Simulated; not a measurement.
# Electron–phonon scattering in LuH2 (Fm-3m), part 2 of 3

Aim: how strongly do electrons couple to phonons in LuH2 (Fm-3m), and what resistivity does that give?

DFT PBEsol, scalar-relativistic, plane waves, PAW; PAW set soft_1.

So far. Step 2 (Relaxation): The largest force is now zero by symmetry and the largest stress component 0.027 GPa, small enough for phonons. The relaxed cell has a = 4.958 Å (conventional setting).

### Step 3. Electron–phonon run: q 2×2×2, k 8×8×8, scattering 12×12×12

Phonons, couplings and the Boltzmann equation in one run.

Contents of input.yaml:

```yaml
crystal:
  lattice:
    - [0.0, 2.4790228079, 2.4790228079]
    - [2.4790228079, 0.0, 2.4790228079]
    - [2.4790228079, 2.4790228079, 0.0]
  atoms:
    - { symbol: Lu, position: [0.0, 0.0, 0.0] }
    - { symbol: H, position: [0.25, 0.25, 0.25] }
    - { symbol: H, position: [0.75, 0.75, 0.75] }
kpoints:
  mp_grid: { grid: [8, 8, 8] }
hamiltonian:
  xc: pbesol
  pseudopotentials: { kind: paw, paw: { folder: soft_1 }, xc_functional: pbe }
scf:
  occupations: { method: methfessel_paxton, width: 0.2 }
output:
  eigenvalues: true
phonons:
  method: dfpt
  qmesh: [2, 2, 2]
  temperatures: { t_max: 1000, t_step: 50 }
  qpath:
    path:
      - [[0.0, 0.0, 0.0], [0.5, 0.0, 0.5], [0.625, 0.25, 0.625]]
      - [[0.375, 0.375, 0.75], [0.0, 0.0, 0.0], [0.5, 0.5, 0.5], [0.5, 0.25, 0.75], [0.5, 0.0, 0.5]]
    npoints: 6
  electrical_resistivity:
    mesh: [12, 12, 12]
    temperatures: [20.0, 50.0, 80.0, 100.0, 150.0, 200.0, 273.0, 300.0, 400.0, 500.0, 600.0, 800.0]
  superconductivity: { mesh: [12, 12, 12] }
```

The run is started by

```bash
dft run input.yaml --threads 16 --pin off --max-ram 92160MiB --backend cuda --events-out ev --progress --plain --runs-dir out --max-vram 78GiB
```

Numbers of over 12 decimals in the logs are rounded to 6 here.

What it wrote:

```text
[...]
Crystal: 3 atoms, lattice volume = 30.470 Å³
Basis set: ecut = 420 eV, 609 PW (Γ), exchange–correlation on 48×48×48 points (8 copies of the dense FFT grid, shifted against one another)
Bands: 18, of which v1, the nominal top of the filled ones, is band 14 counted from 1 (13 counted from 0)
Symmetry: 48 space group operations
k-points: 29 of 512
[...]
SCF iter   1: F=—  HF=-14646.318280 eV  |F-HF|=—  |Δ(HF+E_count)|=         —  Δρ=9.14e-2  dr2=2.08e0  ethr=3.10e-3  ⟨swp⟩=5.1  Hψ=3143  notcnv=0
[...]
SCF iter   3: F=—  HF=-14645.590460 eV  |F-HF|=—  |Δ(HF+E_count)|=   2.56e-1  S|Δr|=    0.00e0  Δρ=1.54e-2  dr2=5.35e-2  ethr=1.67e-3  ⟨swp⟩=3.8  Hψ=1530  notcnv=0
[...]
SCF iter  11: F=-14645.560896 eV  HF=-14645.560896 eV  |F-HF|=3.64e-12  |Δ(HF+E_count)|=  1.09e-11  S|Δr|=    0.00e0  Δρ=4.09e-8  dr2=2.23e-13  ethr=1.00e-12  ⟨swp⟩=10.9  Hψ=4832  notcnv=0
SCF 1 converged in 11 iterations: F = -14645.560896 eV  dr2 = 2.23e-13
[...]
phonons: the bands overlap, so this run is a metal and interpolates without the dipole-dipole term. If the crystal is really an insulator or semiconductor, its LO-TO splitting is missing
[...]
NSCF: frozen V_eff on 29 k-points, pencils in batches of 32, up to order 72
[...]
NSCF: frozen V_eff on 29 k-points
[...]
DFPT response loops at q = (0, 0, 0) (fractional): preconditioner auto → Kerker (q_TF=auto, 2.674 Å⁻¹) (partly filled bands, converged f_vac=0.000); β = 1.00, the filter's whole step (`scf.mixing.beta` (0.50) is not read by the response loops under this deck's `scf.mixing.preconditioner`; to damp them name `kerker` or `kerker_dos`, under which they read `scf.mixing.beta`, and type it under 1.00, their step now; both keys bind the ground state too); Anderson in place of MSR1; while a model of the screening serves, it and β = 1 on shorter waves in the place of filter and β
[...]
SCF iter   1: F=—  HF=-14646.318280 eV  |F-HF|=—  |Δ(HF+E_count)|=         —  Δρ=9.14e-2  dr2=2.08e0  ethr=3.10e-3  ⟨swp⟩=5.1  Hψ=3143  notcnv=0
[...]
SCF 2 converged in 11 iterations: F = -14645.560896 eV  dr2 = 2.22e-13
[...]
SCF converged after 11 iterations
[...]
zero-point energy: 0.424649 eV/cell   skipped modes (ω ≤ 0): 3   left out of the sums: 3.13e-5 of the cell's modes: C_V's classical limit lies that fraction below 3 k_B per atom; for a crystal, a wire or a layer, F and S can be off by more, and a phonons.interpolated_qmesh denser along its periods is the remedy for the sampling
--- Electrical resistivity: potentials and phonons of a 2×2×2 supercell ---
  scattering by harmonic phonons alone, with no dipole-dipole term; scattering by other electrons, impurities, surfaces and spin disorder is left out, and so is spin–orbit coupling
  the resistivity is that of a variational response, whose dependence on the energy is improved iteratively
  at the Fermi level of each mesh (of a tensor a third of its trace):
           mesh   spin    states/(eV spin)  plasma energy (eV)         λ      λ_tr    ħω_log (meV)
       12×12×12                     0.2892              5.1121    0.2579    0.3336          24.989
          6×6×6                     0.2831              5.0583    0.2522    0.3232          25.326
          3×3×3                     0.2831              4.8080    0.2117    0.3149          28.527
  resistivity on the deck's mesh, µΩ·cm:
     T (K)       trace/3  mesh converged            xx            yy            zz    lowest order   relaxation time
     20.00     6.9894e-3              no     6.9894e-3     6.9894e-3     6.9894e-3       1.7485e-2         9.1074e-3
     50.00     5.8767e-1             yes     5.8767e-1     5.8767e-1     5.8767e-1       8.2970e-1         5.4358e-1
     80.00      1.9401e0             yes      1.9401e0      1.9401e0      1.9401e0        2.1806e0          1.6221e0
    100.00      2.8669e0             yes      2.8669e0      2.8669e0      2.8669e0        3.0853e0          2.3530e0
    150.00      5.0206e0             yes      5.0206e0      5.0206e0      5.0206e0        5.2573e0          4.0743e0
    200.00      7.0744e0             yes      7.0744e0      7.0744e0      7.0744e0        7.3849e0          5.7319e0
    273.00      1.0156e1             yes      1.0156e1      1.0156e1      1.0156e1        1.0630e1          8.2400e0
    300.00      1.1352e1             yes      1.1352e1      1.1352e1      1.1352e1        1.1897e1          9.2197e0
    400.00      1.6042e1             yes      1.6042e1      1.6042e1      1.6042e1        1.6872e1          1.3089e1
    500.00      2.1011e1             yes      2.1011e1      2.1011e1      2.1011e1        2.2123e1          1.7219e1
    600.00      2.6099e1             yes      2.6099e1      2.6099e1      2.6099e1        2.7482e1          2.1462e1
    800.00      3.6328e1             yes      3.6328e1      3.6328e1      3.6328e1        3.8247e1          3.0013e1
  mean free path at 20 K (of a tensor a third of its trace): 22089 nm by what each carries, 19685 by the Fermi surface alone
[...]
the resistivity times a path that all electrons share, by the Fermi surface of the deck's mesh alone (a third of the trace): 1.376e-15 Ω·m²
  not converged in the mesh (λ; λ_tr; the resistivity at 20 K by 2.85 %): between neighbouring meshes, the two finest first, λ moves by 2.19 % and 16.08 %, λ_tr by 3.10 % and 2.57 % and the resistivity by up to 2.85 % and 14.04 %; an estimate, no bound, puts it up to 2.4e-7 % above the Boltzmann equation's exact value after up to 5 iterations (at most 30 are made, fewer where the estimate is under 1.0e-6 % of each spin channel's own resistivity)
  vibrations of 8 cells: unjudged by the run; compare a larger repeat
  the changes of the potential over all sites missed a rigid shift's by 0.00 % (the site terms' by 0.04 %)
  between the force constants' wavevectors the phonons are obtained by Fourier interpolation alone: along a vector of fewer than three repeats the shortest translation of the supercell is 7.012 Å, and under 7.500 Å the phonon self-energy is left out by default: enlarge phonons.supercell (under dfpt, phonons.qmesh)
--- Superconductivity: potentials and phonons of a 2×2×2 supercell ---
           mesh         λ    ħω_log (meV)  μ* declared at (meV)
       12×12×12    0.2579          24.989               70.355
          6×6×6    0.2522          25.326               71.123
          3×3×3    0.2117          28.527               77.499
  λ by the species' shares of the modes' patterns: Lu 0.1913, H 0.0666
  with the Fermi level up to 146.6 meV (the hardest mode) off, states and modes as they are: density of states 0.2777 to 0.2966 /eV of one spin and cell, λ 0.2509 to 0.2605
  transition temperature on the deck's mesh (K), isotropic and anisotropic, restricted to the Fermi surface (FSR) and over the full bandwidth (FBW), and the last with the density of states resolved in a narrower window:
        μ*   McMillan   Allen–Dynes      iso. FSR      iso. FBW    aniso. FSR    aniso. FBW  narrow window
      0.08      0.087         0.088    none_found    none_found         0.104         0.105          0.104
      0.10      0.024         0.024    none_found    none_found    none_found    none_found     none_found
      0.12      0.004         0.004    none_found    none_found    none_found    none_found     none_found
      0.13      0.001         0.001    none_found    none_found    none_found    none_found     none_found
      0.14      0.000         0.000    none_found    none_found    none_found    none_found     none_found
      0.16      0.000         0.000    none_found    none_found    none_found    none_found     none_found
      0.20      0.000         0.000    none_found    none_found    none_found    none_found     none_found
  none_found: no transition down to 0.1 K
  isotope coefficients −∂ln Tc/∂ln M under μ* = 0.13, the force constants as they are, of the isotropic transitions restricted to the Fermi surface and over the full bandwidth: Lu - and -, H - and -
  not converged in the mesh (λ): between neighbouring meshes, the two finest first, λ moves by 2.19 % and 16.08 % and the anisotropic transition temperature over the full bandwidth at μ* = 0.13 by nothing (neither mesh has one) and nothing (neither mesh has one); converged means that the two finest part by at most 2.00 % and 5.00 %
  vibrations of 8 cells: unjudged by the run; compare a larger repeat
[...]
```

Wall time 7.1 s (1 × NVIDIA GB200 with 16 threads of Arm Neoverse V2, shared host); peak memory 1.3 GiB.

This step gave:

* zero-point energy: 0.4246 eV/cell
* share of imaginary modes in the plain interpolation between solved wavevectors: 0
* highest frequency, solved or plainly interpolated: 1183 cm⁻¹
* Debye temperature (second moment): 1656 K
* resistivity at 300 K: 11.35 μΩ cm
* coupling constant λ: 0.2579
* density of states at the Fermi level: 0.2892 states/eV a spin and cell
* log mean phonon energy ħω_log: 24.99 meV
* transport coupling constant λ_tr: 0.3336, 0.3336, 0.3336 (xx, yy, zz)
* Drude plasma energy: 5.112, 5.112, 5.112 eV (xx, yy, zz)
* resistivity times mean free path: 13.76, 13.76, 13.76 × 10⁻¹⁶ Ω m² (xx, yy, zz)
* second-moment phonon energy ħω₂: 70.36 meV

The Eliashberg function α²F has structure finer than the step of the table below, so its rows give means over 5 meV, whole bins alone (the curve runs from 0.573 to 146 meV). Peaks (meV: height): α²F 15.5: 0.307, 128.9: 0.255, 139.2: 0.489; α²F tr 15.5: 0.441, 128.9: 0.363, 139.2: 0.711.

The Eliashberg function α²F by phonon energy; means over each step:

| phonon energy (meV) | α²F | α²F tr |
| --- | --- | --- |
| 5 | 0.00119 | 1.8e-4 |
| 10 | 0.0456 | 0.0538 |
| 15 | 0.208 | 0.282 |
| 20 | 0.0154 | 0.0280 |
| 25 | 0 | 0 |
| 30 | 0 | 0 |
| 35 | 0 | 0 |
| 40 | 0 | 0 |
| 45 | 0 | 0 |
| 50 | 0 | 0 |
| 55 | 0 | 0 |
| 60 | 0 | 0 |
| 65 | 0 | 0 |
| 70 | 0 | 0 |
| 75 | 0 | 0 |
| 80 | 0 | 0 |
| 85 | 0 | 0 |
| 90 | 0 | 0 |
| 95 | 0 | 0 |
| 100 | 0 | 0 |
| 105 | 0 | 0 |
| 110 | 0 | 0 |
| 115 | 0 | 0 |
| 120 | 1.5e-5 | 0 |
| 125 | 0.0167 | 0.0157 |
| 130 | 0.214 | 0.293 |
| 135 | 0.187 | 0.217 |
| 140 | 0.406 | 0.528 |

Resistivity, by row:

| T (K) | ρ_xx (μΩ cm) | ρ_yy | ρ_zz | ρ by Ziman's lowest order, mean | ρ by relaxation times, mean | within 2 % of the coarser mesh |
| --- | --- | --- | --- | --- | --- | --- |
| 20 | 0.006989 | 0.006989 | 0.006989 | 0.01749 | 0.009107 | no |
| 50 | 0.5877 | 0.5877 | 0.5877 | 0.8297 | 0.5436 | yes |
| 80 | 1.94 | 1.94 | 1.94 | 2.181 | 1.622 | yes |
| 100 | 2.867 | 2.867 | 2.867 | 3.085 | 2.353 | yes |
| 150 | 5.021 | 5.021 | 5.021 | 5.257 | 4.074 | yes |
| 200 | 7.074 | 7.074 | 7.074 | 7.385 | 5.732 | yes |
| 273 | 10.16 | 10.16 | 10.16 | 10.63 | 8.24 | yes |
| 300 | 11.35 | 11.35 | 11.35 | 11.9 | 9.22 | yes |
| 400 | 16.04 | 16.04 | 16.04 | 16.87 | 13.09 | yes |
| 500 | 21.01 | 21.01 | 21.01 | 22.12 | 17.22 | yes |
| 600 | 26.1 | 26.1 | 26.1 | 27.48 | 21.46 | yes |
| 800 | 36.33 | 36.33 | 36.33 | 38.25 | 30.01 | yes |

By its own test the run is not converged in the mesh. λ = 0.258 and 11.3 μΩ cm at 300 K.

### Step 4. Coupling and resistivity: q 3×3×3, k 9×9×9, scattering 16×16×16

The next rung changes the q mesh, which sets the reach of the force constants and couplings; the k mesh of the density and its response; the scattering mesh, which samples the Fermi surface; the phonon self-energy between the q points, now taken in.

input.yaml, the sections that differ from step 3:

```yaml
kpoints:
  mp_grid: { grid: [9, 9, 9] }
phonons:
  method: dfpt
  qmesh: [3, 3, 3]
  temperatures: { t_max: 1000, t_step: 50 }
  qpath:
    path:
      - [[0.0, 0.0, 0.0], [0.5, 0.0, 0.5], [0.625, 0.25, 0.625]]
      - [[0.375, 0.375, 0.75], [0.0, 0.0, 0.0], [0.5, 0.5, 0.5], [0.5, 0.25, 0.75], [0.5, 0.0, 0.5]]
    npoints: 6
  electrical_resistivity:
    mesh: [16, 16, 16]
    temperatures: [20.0, 50.0, 80.0, 100.0, 150.0, 200.0, 273.0, 300.0, 400.0, 500.0, 600.0, 800.0]
  superconductivity: { mesh: [16, 16, 16] }
# crystal, hamiltonian, scf, output: as in step 3
```

What it wrote:

```text
[...]
Crystal: 3 atoms, lattice volume = 30.470 Å³
Basis set: ecut = 420 eV, 609 PW (Γ), exchange–correlation on 48×48×48 points (8 copies of the dense FFT grid, shifted against one another)
Bands: 18, of which v1, the nominal top of the filled ones, is band 14 counted from 1 (13 counted from 0)
Symmetry: 48 space group operations
k-points: 35 of 729
[...]
0.20      0.000         0.000    none_found    none_found    none_found    none_found     none_found
  none_found: no transition down to 0.1 K
[...]
converged in the mesh: between neighbouring meshes, the two finest first, λ moves by 1.62 % and 10.10 % and the anisotropic transition temperature over the full bandwidth at μ* = 0.13 by nothing (neither mesh has one) and nothing (neither mesh has one); converged means that the two finest part by at most 2.00 % and 5.00 %
  vibrations of 27 cells: unjudged by the run; compare a larger repeat
[...]
[key lines of the parts left out:]
SCF converged after 12 iterations
```

It took 14 s on 1 × NVIDIA GB200 with 16 threads; peak memory 2.4 GiB; 92 s of CPU time.

Numbers from this step:

| Item | Value |
| --- | --- |
| zero-point energy | 0.4276 eV/cell |
| highest frequency, solved or plainly interpolated | 1205 cm⁻¹ |
| Debye temperature (second moment) | 1670 K |
| resistivity at 300 K | 11.76 μΩ cm |
| coupling constant λ | 0.2696 |
| density of states at the Fermi level | 0.288 states/eV a spin and cell |
| log mean phonon energy ħω_log | 24.79 meV |
| transport coupling constant λ_tr | 0.3475, 0.3475, 0.3475 (xx, yy, zz) |
| Drude plasma energy | 5.123, 5.123, 5.123 eV (xx, yy, zz) |
| second-moment phonon energy ħω₂ | 70.27 meV |

The Eliashberg function α²F has structure finer than the step of the table below, so its rows give means over 5 meV, whole bins alone (the curve runs from 0.584 to 149 meV). Peaks (meV: height): α²F 15.8: 0.502, 131.4: 0.236, 139.6: 0.540, 144.3: 0.286; α²F tr 15.8: 0.744, 131.4: 0.360, 139.6: 0.764, 144.3: 0.290.

Table of Eliashberg function α²F by phonon energy; means over each step:

```csv
phonon energy (meV),α²F,α²F tr
5,0.00133,2.0e-4
10,0.0552,0.0660
15,0.217,0.297
20,0.0122,0.0198
25,0,0
30,0,0
35,0,0
40,0,0
45,0,0
50,0,0
55,0,0
60,0,0
65,0,0
70,0,0
75,0,0
80,0,0
85,0,0
90,0,0
95,0,0
100,0,0
105,0,0
110,0,0
115,0,0
120,3.3e-4,1.8e-4
125,0.0500,0.0685
130,0.197,0.309
135,0.122,0.142
140,0.313,0.413
145,0.214,0.197
```

By its own test the run is not converged in the mesh. λ = 0.270 and 11.8 μΩ cm at 300 K, against 0.258 and 11.3 in the run with q 2×2×2, k 8×8×8, scattering 12×12×12 (+4.5 % and +3.6 %). N(E_F) moves by -0.4 % and the coupling-weighted phonon energy by -0.1 %; λ goes as N/ω², which would give -0.2 % if the matrix elements stayed.

### Step 5. Resistivity: q 4×4×4, k 12×12×12, scattering 20×20×20

The next rung changes the q mesh, which sets the reach of the force constants and couplings; the k mesh of the density and its response; the scattering mesh, which samples the Fermi surface.

input.yaml, the sections that differ from step 4:

```yaml
kpoints:
  mp_grid: { grid: [12, 12, 12] }
phonons:
  method: dfpt
  qmesh: [4, 4, 4]
  temperatures: { t_max: 1000, t_step: 50 }
  qpath:
    path:
      - [[0.0, 0.0, 0.0], [0.5, 0.0, 0.5], [0.625, 0.25, 0.625]]
      - [[0.375, 0.375, 0.75], [0.0, 0.0, 0.0], [0.5, 0.5, 0.5], [0.5, 0.25, 0.75], [0.5, 0.0, 0.5]]
    npoints: 6
  electrical_resistivity:
    mesh: [20, 20, 20]
    temperatures: [20.0, 50.0, 80.0, 100.0, 150.0, 200.0, 273.0, 300.0, 400.0, 500.0, 600.0, 800.0]
  superconductivity: { mesh: [20, 20, 20] }
# crystal, hamiltonian, scf, output: as in step 4
```

What it wrote:

```text
[...]
Crystal: 3 atoms, lattice volume = 30.470 Å³
Basis set: ecut = 420 eV, 609 PW (Γ), exchange–correlation on 48×48×48 points (8 copies of the dense FFT grid, shifted against one another)
Bands: 18, of which v1, the nominal top of the filled ones, is band 14 counted from 1 (13 counted from 0)
Symmetry: 48 space group operations
k-points: 72 of 1728
[...]
0.13      0.002         0.002    none_found    none_found    none_found    none_found     none_found
      0.14      0.001         0.001    none_found    none_found    none_found    none_found     none_found
      0.16      0.000         0.000    none_found    none_found    none_found    none_found     none_found
      0.20      0.000         0.000    none_found    none_found    none_found    none_found     none_found
  none_found: no transition down to 0.1 K
[...]
vibrations of 64 cells: unjudged by the run; compare a larger repeat
[...]
[key lines of the parts left out:]
SCF converged after 11 iterations
```

It took 31 s on 1 × NVIDIA GB200 with 16 threads; peak memory 4.2 GiB; 3.2 min of CPU time.

This step gave:

```
zero-point energy                                 : 0.4274 eV/cell
highest frequency, solved or plainly interpolated : 1212 cm⁻¹
Debye temperature (second moment)                 : 1668 K
resistivity at 300 K                              : 11.61 μΩ cm
coupling constant λ                               : 0.2648
density of states at the Fermi level              : 0.287 states/eV a spin and cell
log mean phonon energy ħω_log                     : 25.06 meV
transport coupling constant λ_tr                  : 0.343, 0.343, 0.343 (xx, yy, zz)
Drude plasma energy                               : 5.125, 5.125, 5.125 eV (xx, yy, zz)
resistivity times mean free path                  : 13.77, 13.77, 13.77 × 10⁻¹⁶ Ω m² (xx, yy, zz)
second-moment phonon energy ħω₂                   : 70.72 meV
```

Phonon-limited, linearised Boltzmann equation on a 20x20x20 mesh. Resistivity, along x against temperature:

```
temperature (K)  resistivity, along x (μΩ cm)
             20                       0.00736
             50                         0.598
             80                          1.98
            100                          2.93
            150                          5.13
            200                          7.24
            273                          10.4
            300                          11.6
            400                          16.4
            500                          21.5
            600                          26.7
            800                          37.1
```

By its own test the run is not converged in the mesh. λ = 0.265 and 11.6 μΩ cm at 300 K, against 0.270 and 11.8 in the run with q 3×3×3, k 9×9×9, scattering 16×16×16 (-1.8 % and -1.3 %).

(Continued in part 3 of 3.)

[Logs are printed without paths, hosts, clocks, repeated set-up lines and the standing remarks that a program may print on its own settings, such as how far it seeks lower states.]

[Hosts, paths, dates, database ids (printed as entryN), source tags and the programs' standing remarks are cut or masked in the printed files.]
